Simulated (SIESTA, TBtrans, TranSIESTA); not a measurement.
# Transport through 11 atomic layers of InP(001), P-terminated, between Al(100) leads (relaxed at zero bias, lead layers held), part 2 of 4

Aim: how much does the transmission of 11 atomic layers of InP(001), P-terminated, between Al(100) leads (relaxed at zero bias, lead layers held) hang on the level of theory, and what does each level cost? The current runs along the third cell vector; the first and last atoms are layers of the leads.

SIESTA 5.4.2, TranSIESTA 5.4.2 and TBtrans 5.4.2; PBE, numerical atomic orbitals (DZP), PseudoDojo norm-conserving files converted to PSML; other levels are named step by step (the session's first sound run).

So far. Step 2 (Relaxing the channel): The path lists 9 of the run's 10 geometries; the energy of the last one is missing from the table. From the first geometry to the last the energy changes by -1.63 eV. Step 3 (The electrode): SIESTA lists orbital radii in bohr. The longest on the lead's atoms, 7.97 bohr, is 4.22 Å, so two such orbitals overlap up to 8.43 Å; the nearest atoms of layers two apart are 10.30 Å apart. The projectors of the pseudopotentials let the Hamiltonian reach a little farther than the overlap.

### 4. The junction at zero bias

This step: PBE, numerical atomic orbitals (DZP), PseudoDojo norm-conserving files converted to PSML; open system by non-equilibrium Green functions (TranSIESTA 5.4.2).

System of this step: 11 atomic layers of InP(001), P-terminated, between Al(100) leads as built, then relaxed. The cell holds 37 atoms: 26 Al, 6 P and 5 In. Cell: a = 4.040 Å, b = 4.040 Å, c = 42.135 Å, α = 90.0°, β = 90.0°, γ = 90.0°. Regions: left electrode layer, 8 atoms (8 Al); scattering region, 21 atoms (10 Al, 6 P and 5 In); right electrode layer, 8 atoms (8 Al). The structure's axis is c.

The scattering region is made self-consistent with the leads attached; the density comes from a contour in the complex plane, and the charge is free to flow in or out.

Contents of DEV.fdf:

```
SystemLabel DEV
NumberOfAtoms 37
NumberOfSpecies 3
%block ChemicalSpeciesLabel
  1 13 Al
  2 15 P
  3 49 In
%endblock ChemicalSpeciesLabel
LatticeConstant 1.0 Ang
%block LatticeVectors
  4.040000 0.000000 0.000000
  0.000000 4.040000 0.000000
  0.000000 0.000000 42.135454
%endblock LatticeVectors
AtomicCoordinatesFormat Ang
%block AtomicCoordinatesAndAtomicSpecies
  0.000000 0.000000 1.010000 1
  2.020000 2.020000 1.010000 1
  2.020000 0.000000 3.030000 1
  0.000000 2.020000 3.030000 1
  0.000000 0.000000 5.050000 1
  2.020000 2.020000 5.050000 1
  2.020000 0.000000 7.070000 1
  0.000000 2.020000 7.070000 1
  0.000000 0.000000 8.902646 1
  2.020000 2.020000 9.012399 1
  2.020000 0.000000 10.782850 1
  -0.000000 2.020000 10.928989 1
  0.000000 -0.000000 12.423282 2
  2.020000 -0.000000 14.086949 3
  2.020000 2.020000 15.587841 2
  -0.000000 2.020000 17.088130 3
  -0.000000 0.000000 18.572569 2
  2.020000 0.000000 20.057644 3
  2.020000 2.020000 21.542798 2
  0.000000 2.020000 23.027676 3
  -0.000000 -0.000000 24.528703 2
  2.020000 0.000000 26.031628 3
  2.020000 2.020000 27.700608 2
  2.020000 0.000000 29.343930 1
  0.000000 2.020000 29.195651 1
  0.000000 0.000000 31.125456 1
  2.020000 2.020000 31.243478 1
  2.020000 0.000000 33.112073 1
  0.000000 2.020000 33.125979 1
  0.000000 0.000000 35.065454 1
  2.020000 2.020000 35.065454 1
  2.020000 0.000000 37.085454 1
  0.000000 2.020000 37.085454 1
  0.000000 0.000000 39.105454 1
  2.020000 2.020000 39.105454 1
  2.020000 0.000000 41.125454 1
  0.000000 2.020000 41.125454 1
%endblock AtomicCoordinatesAndAtomicSpecies
XC.Functional GGA
XC.Authors PBE
PAO.BasisSize DZP
PAO.EnergyShift 0.01 Ry
PAO.SplitNorm 0.15
Mesh.Cutoff 250 Ry
ElectronicTemperature 300 K
Spin non-polarized
MaxSCFIterations 200
SCF.MustConverge true
SCF.DM.Tolerance 0.002
SCF.H.Tolerance 0.03 eV
TS.SCF.DM.Tolerance 0.0001
TS.SCF.H.Tolerance 2.205e-04 Ry
SCF.Mixer.Method Pulay
SCF.Mixer.Weight 0.05
SCF.Mixer.History 10
WriteMullikenPop 1
%block kgrid.MonkhorstPack
  6 0 0 0.0
  0 6 0 0.0
  0 0 2 0.0
%endblock kgrid.MonkhorstPack
%block TS.Elecs
  Left
  Right
%endblock TS.Elecs
%block TS.Elec.Left
  HS ELEC.TSHS
  DM-init bulk
  chemical-potential Left
  semi-inf-direction -A3
  electrode-position 1
  bulk true
  Eta 0.0001 eV
  Out-of-core true
  tbt.Out-of-core false
%endblock TS.Elec.Left
%block TS.Elec.Right
  HS ELEC.TSHS
  DM-init bulk
  chemical-potential Right
  semi-inf-direction +A3
  electrode-position end -1
  bulk true
  Eta 0.0001 eV
  Out-of-core true
  tbt.Out-of-core false
%endblock TS.Elec.Right
%block TS.ChemPots
  Left
  Right
%endblock TS.ChemPots
%block TS.ChemPot.Left
  mu V/2
  contour.eq
    begin
      C-Left
      T-Left
    end
%endblock TS.ChemPot.Left
%block TS.Contour.C-Left
  part circle
  from -40.0 eV + V/2 to -10 kT + V/2
  points 25
  method g-legendre
%endblock TS.Contour.C-Left
%block TS.Contour.T-Left
  part tail
  from prev to inf
  points 10
  method g-fermi
%endblock TS.Contour.T-Left
%block TS.ChemPot.Right
  mu -V/2
  contour.eq
    begin
      C-Right
      T-Right
    end
%endblock TS.ChemPot.Right
%block TS.Contour.C-Right
  part circle
  from -40.0 eV - V/2 to -10 kT - V/2
  points 25
  method g-legendre
%endblock TS.Contour.C-Right
%block TS.Contour.T-Right
  part tail
  from prev to inf
  points 10
  method g-fermi
%endblock TS.Contour.T-Right
TS.Elecs.Neglect.Principal true
TS.Contours.Eq.Pole 2.5 eV
%block TS.Contours.nEq
  neq
%endblock TS.Contours.nEq
%block TS.Contour.nEq.neq
  part line
  from -|V|/2 - 5 kT to |V|/2 + 5 kT
  delta 0.02 eV
  method mid-rule
%endblock TS.Contour.nEq.neq
Diag.ParallelOverK true
SaveElectrostaticPotential true
DM.UseSaveDM true
SolutionMethod transiesta
TS.Voltage 0 eV
TS.SCF.dQ.Converge false
TS.Contours.nEq.Eta 0.005 eV
```

The run is started by

```console
$ OMP_NUM_THREADS=1 mpirun -n 4 siesta DEV.fdf > dzp.scf0.out
```

The program printed:

```text
[set-up: chosen lines alone; mixer, timer, moment and ruler lines and repeats of a warning are left out throughout]
                           *  WELCOME TO SIESTA  *
reinit: Reading from file DEV.fdf
reinit: System Label: DEV
Semicore shell(s) with 10 electrons included in the valence for In
# WARNING: This information might be incomplete!
siesta: System type = bulk
initatomlists: Number of atoms, orbitals, and projectors:     37   506   666
redata: Spin configuration                          = none
redata: Mesh Cutoff                                 =   250.0000 Ry
redata: Max. number of SCF Iter                     =      200
Total number of electrons:   173.000000
siesta: k-grid: Number of k-points = 46
Electrode: Left has very few k-points in the semi-infinite direction, at least 20 is recommended.
ts: Voltage                                         =    0.0000 Volts
ts: Electronic temperature                          =  300.000000 K
ts: Solution method                                 =    BTD
ts:           >> Electrodes <<
ts: >> Left
ts:   Semi-infinite direction for electrode         = negative wrt. E3
ts:   Chemical shift                                =    0.000000 eV
ts:   Electronic temperature                        =  300.000000 K
ts:   Bulk H, S in electrode region                 =    T
ts: >> Right
ts:   Semi-infinite direction for electrode         = positive wrt. E3
ts:   Chemical shift                                =    0.000000 eV
ts:   Electronic temperature                        =  300.000000 K
ts:   Bulk H, S in electrode region                 =    T
ts:            >> Residual contour <<
ts:    Number of poles                              =   16
ts:          >> Equilibrium contour <<
 Left principal cell is perfect!
 Right principal cell is perfect!
Attempting to read DM, EDM from TSDE file... Failed...
Attempting to read DM from file... Failed...
transiesta: Initialization run using siesta
InitMesh: MESH = 40 x 40 x 432 = 691200
InitMesh: Mesh cutoff (required, used) =   250.000   270.931 Ry
[...]
iscf     Eharris(eV)        E_KS(eV)     FreeEng(eV)     dDmax    Ef(eV) dHmax(eV)
   scf:    1   -11584.954484   -11759.086518   -11759.114240  1.771567 -4.445105 83.857151
   scf:    2    -9600.320408   -11166.372671   -11166.408657  0.408257 -5.920331320.805280
   scf:    3   -11743.998238   -11800.510711   -11800.531584  0.344404 -4.538649 22.606883
   scf:    4   -11785.372674   -11797.209448   -11797.231238  0.041309 -4.576205 26.288802
   scf:    5   -11803.309111   -11802.995986   -11803.017093  0.016726 -4.602023 12.395639
   scf:    6   -11804.833321   -11804.050510   -11804.071927  0.027058 -4.672818  6.023846
   scf:    7   -11804.919377   -11804.569324   -11804.590953  0.027084 -4.708005  2.903554
   scf:    8   -11805.613751   -11805.154086   -11805.175901  0.035465 -4.738434  2.964969
   scf:    9   -11805.191619   -11805.302369   -11805.323989  0.020091 -4.739405  4.753259
   scf:   10   -11805.157471   -11805.381025   -11805.403318  0.025354 -4.813642  3.131404
   scf:   11   -11805.151462   -11805.390651   -11805.412708  0.013532 -4.804031  3.383167
   scf:   12   -11805.477771   -11805.462275   -11805.484638  0.006881 -4.834493  0.282284
[... 48 further cycles ...]
ts-scf:   45   -12323.183577   -12323.135942   -12323.135942  0.002541 -4.870945  0.020763
ts-q:         D        E1        C1        E2        C2         dQ
ts-q:   123.202    21.608     1.930    21.608     2.243 -0.170E-01
ts-scf:   46   -12323.091123   -12323.114338   -12323.114338  0.002729 -4.870945  0.040808
ts-q:   123.203    21.608     1.929    21.608     2.242 -0.174E-01
ts-scf:   47   -12323.095759   -12323.105214   -12323.105214  0.000461 -4.870945  0.047641
ts-q:   123.205    21.608     1.929    21.608     2.242 -0.165E-01
ts-scf:   48   -12323.120612   -12323.112608   -12323.112608  0.001014 -4.870945  0.011045
ts-q:   123.208    21.608     1.927    21.608     2.239 -0.182E-01
ts-scf:   49   -12323.070965   -12323.092398   -12323.092398  0.000718 -4.870945  0.023274
ts-q:   123.208    21.608     1.928    21.608     2.240 -0.168E-01
ts-scf:   50   -12323.122230   -12323.106812   -12323.106812  0.000224 -4.870945  0.003514
ts-q:   123.209    21.608     1.928    21.608     2.239 -0.169E-01
ts-scf:   51   -12323.101595   -12323.104246   -12323.104246  0.000287 -4.870945  0.008167
ts-q:   123.209    21.608     1.928    21.608     2.238 -0.165E-01
ts-scf:   52   -12323.110250   -12323.107087   -12323.107087  0.000393 -4.870945  0.003241
ts-q:   123.210    21.608     1.928    21.608     2.238 -0.165E-01
ts-scf:   53   -12323.104558   -12323.105858   -12323.105858  0.000154 -4.870945  0.001058
ts-q:   123.210    21.608     1.928    21.608     2.238 -0.166E-01
ts-scf:   54   -12323.104587   -12323.105245   -12323.105245  0.000140 -4.870945  0.002779
ts-q:   123.209    21.608     1.929    21.608     2.238 -0.167E-01
ts-scf:   55   -12323.105429   -12323.105354   -12323.105354  0.000118 -4.870945  0.000789
ts-q:   123.209    21.608     1.929    21.608     2.238 -0.166E-01
ts-scf:   56   -12323.106061   -12323.105691   -12323.105691  0.000039 -4.870945  0.001218
SCF Convergence by DM+H criterion
max |DM_out - DM_in|         :     0.0000385870
max |H_out - H_in|      (eV) :     0.0012179023
     Q(TS) - Q(dev)          :    -0.0166120902
SCF cycle converged after 56 iterations
[...]
siesta: E_KS(eV) =           -11807.7343
[...]
Max    0.858643    constrained
[...]
Max    0.858643    constrained
[...]
transiesta: Charge distribution, target =    173.00000
Total charge                  [Q]  :    172.98339
Device                        [D]  :    123.20934
Left                          [E1] :    21.60762
Left                 / device [C1] :     1.92861
Right                         [E2] :    21.60762
Right                / device [C2] :     2.23782
Other                         [O]  :      2.39238
Excess charge                [dQ]  : -1.66121E-02
[...]
siesta: Final energy (eV):
siesta:  Band Struct. =   -2230.177329
siesta:       Kinetic =    6703.087095
siesta:       Hartree =   19158.329889
siesta:         Edftu =       0.000000
siesta:       Eso     =       0.000000
siesta:    Ext. field =       0.000000
siesta:         Exch. =   -3520.171816
siesta:         Corr. =    -312.983184
siesta:     Bulk bias =       0.000000
siesta:   Exch.-corr. =   -3833.155000
siesta:  Ion-electron =  -44536.238281
siesta:       Ion-ion =   10700.241994
siesta:       Ekinion =       0.000000
siesta: D3 dispersion =       0.000000
siesta:         Total =  -11807.734303
ts:         E-dN  =       0.000000
ts:     Band Stru =   -1806.890257
ts:       Kinetic =    6348.106050
ts:      Ion-elec =  -44696.628624
ts:         Total =  -12323.105691
siesta:         Fermi =      -4.870945
[...]
WARNING: BASIS_ENTHALPY and BASIS_HARRIS_ENTHALPY files are deprecated. They will be removed in future releases.
[...]
Job completed
Job completed
```

Elapsed: 11 min, on 4 MPI ranks of Arm Neoverse V2, shared host; peak memory 1.9 GiB.

This step gave:

| Quantity | Value |
| --- | --- |
| orbitals | 506 |
| excess charge of the open region | -0.0166 e |

The open region is not held to a fixed charge; it ends 0.017 electron under neutrality, which is small.

### 5. T(E) at 0 V

This step: PBE, numerical atomic orbitals (DZP), PseudoDojo norm-conserving files converted to PSML; open system by non-equilibrium Green functions (TBtrans 5.4.2).

With the Hamiltonian fixed, the transmission follows on an energy grid along the real axis; no further self-consistency is needed.

Contents of TBT.fdf:

```
TS.Voltage 0 eV
%block TBT.k
  12 0 0 0.0
  0 12 0 0.0
  0 0 1 0.0
%endblock TBT.k
%block TBT.Contour.line
  from -0.62 eV to 0.62 eV
  delta 0.04 eV
  method mid-rule
%endblock TBT.Contour.line
TBT.T.Bulk true
TBT.DOS.Gf true
TBT.T.Eig 0
TBT.Elecs.Eta 0.0001 eV
%include DEV.fdf
```

The run is started by

```console
$ OMP_NUM_THREADS=1 mpirun -n 4 tbtrans TBT.fdf > dzp.tbt0.out
```

The program printed:

```text
[set-up: chosen lines alone; mixer, timer, moment and ruler lines and repeats of a warning are left out throughout]
                           *  WELCOME TO TBtrans  *
reinit: Reading from file TBT.fdf
reinit: System Label: DEV
tbt: Number of transport k-points = 74
tbt: Electronic temperature (reference)             =  300.0000 K
tbt: No applied bias
tbt:           >> Electrodes <<
tbt: >> Left
tbt:   Chemical shift                               =    0.000000 eV
tbt:   Electronic temperature                       =  300.000000 K
tbt:   Electrode self-energy imaginary Eta          =  0.1000E-03 eV
tbt: >> Right
tbt:   Chemical shift                               =    0.000000 eV
tbt:   Electronic temperature                       =  300.000000 K
tbt:   Electrode self-energy imaginary Eta          =  0.1000E-03 eV
ts:              >> TBtrans contour <<
 Left principal cell is perfect!
 Right principal cell is perfect!
Region (21): [A]-device
  [ 9 -- 29 ]
  [ 1 -- 8 ]
  [ 9 -- 14 ]
  [ 30 -- 37 ]
  [ 23 -- 29 ]
Region (4): [TRI] device region
tbt: [memory] sum of electrode and sparse: 24.926 MB
tbt: Estimated file size of DEV.TBT.nc: 4.463 MB
[...]
Currents (ensure entire Fermi function window):
Left -> Right, V [V] / I [A]:  0.00000     V /  0.00000     A
Left -> Right, V [V] / P [W]:  0.00000     V /  0.00000     W
```

Elapsed: 83 s, on 4 MPI ranks; peak memory 0.27 GiB.

This step gave:

* transmission at the Fermi level: 0.01152
* open channels of the lead: 3.173
* conductance: 0.01317 G₀
* conductance per area: 6.25e12 S/m²

One spin. Table of transmission by energy, zero at the Fermi level:

energy (eV), transmission and a bar:
```
   -0.600     0.0036 
   -0.560     0.0033 
   -0.480     0.0051 #
   -0.440     0.0048 #
   -0.360     0.0053 #
   -0.320     0.0065 ##
   -0.240     0.0107 ####
   -0.200     0.0203 #########
   -0.160     0.0170 ########
   -0.080     0.0189 #########
   -0.040     0.0138 ######
    0.000     0.0115 #####
    0.040     0.0117 #####
    0.080     0.0184 ########
    0.160     0.0206 ##########
    0.200     0.0212 ##########
    0.240     0.0213 ##########
    0.320     0.0198 #########
    0.360     0.0440 #######################
    0.440     0.0382 ###################
    0.480     0.0572 ##############################
    0.560     0.0488 #########################
    0.600     0.0521 ###########################
```

At the mean Fermi level; k in fractions of b1, b2. Transmission by k, the first 40 of 74 rows:

```csv
k1,k2,weight,t
-0.4167,0,0.01389,0.009063
-0.3333,0,0.01389,0.03809
-0.25,0,0.01389,0.02842
-0.1667,0,0.01389,0.01616
-0.08333,0,0.01389,0.08753
0,0,0.006944,0.2186
0.5,0,0.006944,3.33e-8
-0.4167,0.08333,0.01389,3.82e-4
-0.3333,0.08333,0.01389,0.03075
-0.25,0.08333,0.01389,0.001266
-0.1667,0.08333,0.01389,0.001418
-0.08333,0.08333,0.01389,0.01281
0,0.08333,0.01389,0.09338
0.08333,0.08333,0.01389,0.01281
0.1667,0.08333,0.01389,0.001418
0.25,0.08333,0.01389,0.001266
0.3333,0.08333,0.01389,0.03075
0.4167,0.08333,0.01389,3.82e-4
0.5,0.08333,0.01389,0.009386
-0.4167,0.1667,0.01389,7.45e-4
-0.3333,0.1667,0.01389,0.001575
-0.25,0.1667,0.01389,0.003349
-0.1667,0.1667,0.01389,0.00347
-0.08333,0.1667,0.01389,0.001499
0,0.1667,0.01389,0.01786
0.08333,0.1667,0.01389,0.001499
0.1667,0.1667,0.01389,0.00347
0.25,0.1667,0.01389,0.003349
0.3333,0.1667,0.01389,0.001575
0.4167,0.1667,0.01389,7.45e-4
0.5,0.1667,0.01389,0.002708
-0.4167,0.25,0.01389,6.00e-4
-0.3333,0.25,0.01389,0.004117
-0.25,0.25,0.01389,0.002074
-0.1667,0.25,0.01389,0.003317
-0.08333,0.25,0.01389,0.001487
0,0.25,0.01389,0.03337
0.08333,0.25,0.01389,0.001487
0.1667,0.25,0.01389,0.003317
0.25,0.25,0.01389,0.002074
```

Mulliken DOS an atom, one spin over height of the atomic layer and energy from the Fermi level.

Ten even steps from '0' (0.005 states/eV) to '9' (0.366 states/eV), each cell a mean:
```
4544110001144544
4644110001144544
6978321001144654
4544110001255654
6776210001145544
4543100000134544
4544110001255655
4543100001144544
4543110000134555
5643100000134555
4532100000123555
4533100000123444
4532100001233555
4432100000123454
4432100000123554
4432000000123444
4432000000023443
4432100000123443
4432000000123444
4432000000023444
4431000000012443
4531000000012443
```
Columns: height of the atomic layer (Å) from 8.96 to 33.1 (not evenly spaced); rows upwards: energy from the Fermi level (eV) from -0.6 to 0.6.

One spin. The open channels of the lead by energy, zero at the Fermi level:

```csv
energy (eV),open channels of the lead
-0.600,3.06
-0.560,3.01
-0.520,3.01
-0.480,3.01
-0.440,3.01
-0.400,3.06
-0.360,3.12
-0.320,3.14
-0.280,3.14
-0.240,3.20
-0.200,3.26
-0.160,3.26
-0.120,3.26
-0.080,3.31
-0.040,3.31
0.000,3.17
0.040,3.23
0.080,3.23
0.120,3.17
0.160,3.13
0.200,3.13
0.240,3.13
0.280,3.19
0.320,3.35
0.360,3.35
0.400,3.35
0.440,3.30
0.480,3.33
0.520,3.55
0.560,3.55
0.600,3.66
```

One spin; device region. The density of states, device by energy, zero at the Fermi level; read off at these points:

energy (eV), density of states, device (states/eV) and a bar from the least value:
```
   -0.600       2.26 ##
   -0.560       2.16 
   -0.520       2.18 
   -0.480       2.21 #
   -0.440       2.23 #
   -0.400       2.39 ####
   -0.360       2.19 #
   -0.320       2.24 #
   -0.280       2.21 #
   -0.240       2.30 ##
   -0.200       2.41 ####
   -0.160       2.38 ####
   -0.120       2.42 ####
   -0.080       2.87 ###########
   -0.040       2.49 #####
    0.000       2.34 ###
    0.040       2.63 #######
    0.080       3.03 ##############
    0.120       2.80 ##########
    0.160       2.86 ###########
    0.200       2.73 #########
    0.240       3.53 ######################
    0.280       2.75 #########
    0.320       2.63 #######
    0.360       3.63 #######################
    0.400       2.75 #########
    0.440       3.49 #####################
    0.480       4.07 ##############################
    0.520       2.96 #############
    0.560       2.82 ##########
    0.600       2.90 ############
```

The conductance is 0.0132 G0. That is a thermal mean; T at the Fermi level itself gives 0.0115 G0, and T(E) is not smooth near it. By hand: With G0 = 2e²/h = 77.48 µS, G = 0.0132 × 77.48 µS = 1.02 µS, a resistance of 980 kΩ a cell. Per area that is a resistance of 0.160 Ω µm². The largest transmission lies at normal incidence, 0.22.

### 6. Self-consistent junction, 0 V, case periodic cell

This step: PBE, numerical atomic orbitals (DZP), PseudoDojo norm-conserving files converted to PSML; periodic run of the junction (SIESTA 5.4.2).

Changed here: periodic cell. A periodic run needs no contour and no self-energies in its cycle; at zero bias it agrees with the open one where the leads screen well.

DEV.fdf: that of step 4 with these lines changed.

```diff
@@ -64,6 +64,4 @@
 SCF.MustConverge true
-SCF.DM.Tolerance 0.002
-SCF.H.Tolerance 0.03 eV
-TS.SCF.DM.Tolerance 0.0001
-TS.SCF.H.Tolerance 2.205e-04 Ry
+SCF.DM.Tolerance 0.0001
+SCF.H.Tolerance 0.001 eV
 SCF.Mixer.Method Pulay
@@ -161,5 +159,3 @@
 DM.UseSaveDM true
-SolutionMethod transiesta
-TS.Voltage 0 eV
-TS.SCF.dQ.Converge false
-TS.Contours.nEq.Eta 0.005 eV
+SolutionMethod diagon
+TS.HS.Save true
```

The run is started by

```console
$ OMP_NUM_THREADS=1 mpirun -n 4 siesta DEV.fdf > periodic.scf0.out
```

The program printed:

```text
[...]
initatomlists: Number of atoms, orbitals, and projectors:     37   506   666
siesta: k-grid: Number of k-points = 46
Attempting to read DM from file... Failed...
InitMesh: MESH = 40 x 40 x 432 = 691200
[...]
iscf     Eharris(eV)        E_KS(eV)     FreeEng(eV)     dDmax    Ef(eV) dHmax(eV)
[...]
scf:   22   -11805.466745   -11805.466741   -11805.489176  0.000133 -4.129289  0.001112
   scf:   23   -11805.466745   -11805.466743   -11805.489179  0.000120 -4.129298  0.000972
   scf:   24   -11805.466747   -11805.466745   -11805.489181  0.000191 -4.129213  0.000605
   scf:   25   -11805.466745   -11805.466745   -11805.489182  0.000035 -4.129185  0.000659
[...]
SCF Convergence by DM+H criterion
max |DM_out - DM_in|         :     0.0000348923
max |H_out - H_in|      (eV) :     0.0006592689
SCF cycle converged after 25 iterations
siesta:         Total =  -11805.466745
siesta:         Fermi =      -4.129185
Job completed
```

Run time: 4.1 min. Hardware: 4 MPI ranks; peak memory 1.9 GiB.

Counted from each run's Fermi level, the end layer's on-site energies lie 0.068 eV from those of the bulk electrode, a step that scatters a little.

(Continued in part 3 of 4.)

[Logs are printed without paths, hosts, clocks, repeated set-up lines and the standing remarks that a program may print on its own settings, such as how far it seeks lower states.]

[Hosts, paths, dates, database ids (printed as entryN), source tags and the programs' standing remarks are cut or masked in the printed files.]

[The hand estimate by Mott's formula is printed only where it lies within 25 % of the full integral.]
